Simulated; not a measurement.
Honeycomb GaN monolayer in a perpendicular field. The cell holds 2 atoms: 1 N and 1 Ga. Cell: a = 3.207 Å, b = 3.207 Å, c = 18.000 Å, α = 90.0°, β = 90.0°, γ = 120.0°. Vacuum lies along c. The calculation used plane-wave DFT, PBE-D3(BJ), built-in PAW (and 1 further level or step), with cutoff 420 eV, 18×18×1 k-mesh, smearing width 0.02585 eV, 1 layers, stack honeycomb GaN monolayer in one of its runs. The gap without field is 2.18 eV and the ionisation energy, upper face is 5.29 eV. The electron affinity, upper face is 3.11 eV and the equivalent conductor thickness, atoms held is 2.58 Å. It took 4 runs, 29 s in all on 2 threads of Arm Neoverse V2, shared host (the runs of this entry). The induced dipole equals that of a perfect conductor 2.58 Å thick, for a flat layer of atoms; an out-of-plane ε follows only once a thickness t is chosen, by 1 − 1/ε = 2.58 Å / t. The gap stays within 0.01 eV of 2.18 eV over the fields run, up to 0.1 V/Å in size. The program's warnings: xc potential rough in thin density. Semilocal functionals give gaps that are too small, and excitons are not included. Spin-orbit coupling is left out.

1T-GeBr2 monolayer in a perpendicular field. The cell holds 3 atoms: 2 Br and 1 Ge. Its edges and angles: a = 4.002 Å, b = 4.002 Å, c = 21.252 Å, α = 90.0°, β = 90.0°, γ = 120.0°. Vacuum lies along c. The calculation used plane-wave DFT, PBE-D3(BJ), built-in PAW (and 1 further level or step), with cutoff 420 eV, 18×18×1 k-mesh, smearing width 0.02585 eV, 1 layers, stack 1T-GeBr2 monolayer in one of its runs. The gap without field is 2.36 eV and the ionisation energy, upper face is 6.46 eV. The electron affinity, upper face is 4.10 eV. The equivalent conductor thickness, atoms held is 4.91 Å. It took 4 runs, 86 s in all on 2 threads of Arm Neoverse V2, shared host (the runs of this entry). The induced dipole equals that of a perfect conductor 4.91 Å thick, while the outer atoms lie 3.25 Å apart; an out-of-plane ε follows only once a thickness t is chosen, by 1 − 1/ε = 4.91 Å / t. The gap stays within 0.01 eV of 2.36 eV over the fields run, up to 0.1 V/Å in size. The program's warnings: xc potential rough in thin density. Semilocal functionals give gaps that are too small, and excitons are not included. Spin-orbit coupling is left out.

[Hosts, paths, dates, database ids (printed as entryN), source tags and the programs' standing remarks are cut or masked in the printed files.]

[Maps of the electrostatic potential energy from the program leave out the sawtooth potential of an applied field or a dipole correction, so their vacuum need not be flat; planar profiles and work functions include it.]
